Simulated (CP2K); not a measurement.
Two runs for the N K edge of 3-methylpyridine. Run A: CP2K XAS_TDP, all-electron GAPW, PBEh(45%), aug-cc-pVDZ, TDA, no relativity. Run B differs in one setting.

First lines with a strength over 0.0015. A:

```tsv
atom	energy (eV)	states	strength, one atom
N6 (bonded to 2 C)	394.78	1	0.0519
	401.49	1	0.0025
	401.72	1	0.0053
	402.21	1	0.0033
	402.37	1	0.0021
```

B:

```tsv
atom	energy (eV)	states	strength, one atom
N6 (bonded to 2 C)	388.17	1	0.0398
	393.18	1	0.0023
	393.43	1	0.0070
	395.20	1	0.0018
	395.83	1	0.0042
```

Which was it: the functional, GW2X switched on, the basis, scalar relativity switched on?

The functional (functional from PBEh(45%) to PBE0; the lines alone don't name the new value). A functional moves all lines by electronvolts and changes their spacings and strengths. Against PBEh(45%) in aug-cc-pVDZ, the leading line moves by -6.61 eV, to 388.17 eV; the strength of N6's goes from 0.0519 to 0.0398. The next line of N6 over the strength cut lies 5.01 eV higher, against 6.71.

Measured cost of the runs behind these results (CP2K, core-level spectrum, C6H7N, 14 atoms, basis aug-cc-pVDZ), all on 2 threads of Arm Neoverse V2, shared host:

| level | wall time |
| --- | --- |
| PBEh(45%), all-electron | 1.8 min |
| PBE0, all-electron | 4.1 min |

[Banner, clock and machine lines of the logs are left out without a mark of their own.]

[Logs are printed without paths, hosts, clocks, repeated set-up lines and the standing remarks that a program may print on its own settings, such as how far it seeks lower states.]

[Hosts, paths, dates, database ids (printed as entryN), source tags and the programs' standing remarks are cut or masked in the printed files.]
